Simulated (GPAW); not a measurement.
# Calculated records

```cif
data_cr
_symmetry_space_group_name_H-M 'P 1'
_symmetry_Int_Tables_number 1
_cell_length_a 9.0000
_cell_length_b 9.0000
_cell_length_c 24.2000
_cell_angle_alpha 90.000
_cell_angle_beta 90.000
_cell_angle_gamma 90.000
_cell_volume 1960.20
loop_
_atom_site_label
_atom_site_type_symbol
_atom_site_fract_x
_atom_site_fract_y
_atom_site_fract_z
_atom_site_occupancy
Cr1 Cr 0.50000 0.50000 0.04959 1
Cr2 Cr 0.50000 0.50000 0.14876 1
Cr3 Cr 0.50000 0.50000 0.24793 1
Cr4 Cr 0.50000 0.50000 0.34711 1
Cr5 Cr 0.50000 0.50000 0.44628 1
Cr6 Cr 0.50000 0.50000 0.55372 1
Cr7 Cr 0.50000 0.50000 0.65289 1
Cr8 Cr 0.50000 0.50000 0.75207 1
Cr9 Cr 0.50000 0.50000 0.85124 1
Cr10 Cr 0.50000 0.50000 0.95041 1
_calc_subject 'A Cr chain with one bond drawn out: a series of junctions'
_calc_method 'GPAW LCAO, PAW setups; Landauer transmission from Green's functions with principal layers (ASE), zero bias'
_calc_program 'GPAW 26.7.0'
_calc_settings_of_one_run 'stretch 0.2 Å, DZP basis, LDA, grid spacing 0.18 Å, smearing width 0.1 eV, energies (-2, 2, 0.05) eV, broadening 0.0001 eV, 16 k-points along the leads, period 7.2 Å, temperature 200 K, bias (0.1, 0.2, 0.5, 1, 1.5, 2) V, collinear spin, starting moments 4 4 4 4 4 4 4 4 4 4 μB'
_calc_cost '9 runs, 15 min in all on 1 thread of Intel Xeon 6975P-C (Granite Rapids), shared host (the runs of this entry)'
_calc_notes 'The geometry was built from estimated bond lengths and not relaxed, so the numbers describe this model structure. The currents use the zero-bias T(E) throughout, which holds only while the bias is small against the distance to the nearest feature. One magnetic start was tried; another order may lie lower. Atomic orbitals end short of the vacuum, so tunnelling across a wide gap comes out too low.'
_calc_conductance_first_and_last_member '1.96 and 0.0547 G₀'
_calc_largest_and_smallest '1.96 and 0.0547 G₀'
```

[Logs are printed without paths, hosts, clocks, repeated set-up lines and the standing remarks that a program may print on its own settings, such as how far it seeks lower states.]

[Hosts, paths, dates, database ids (printed as entryN), source tags and the programs' standing remarks are cut or masked in the printed files.]
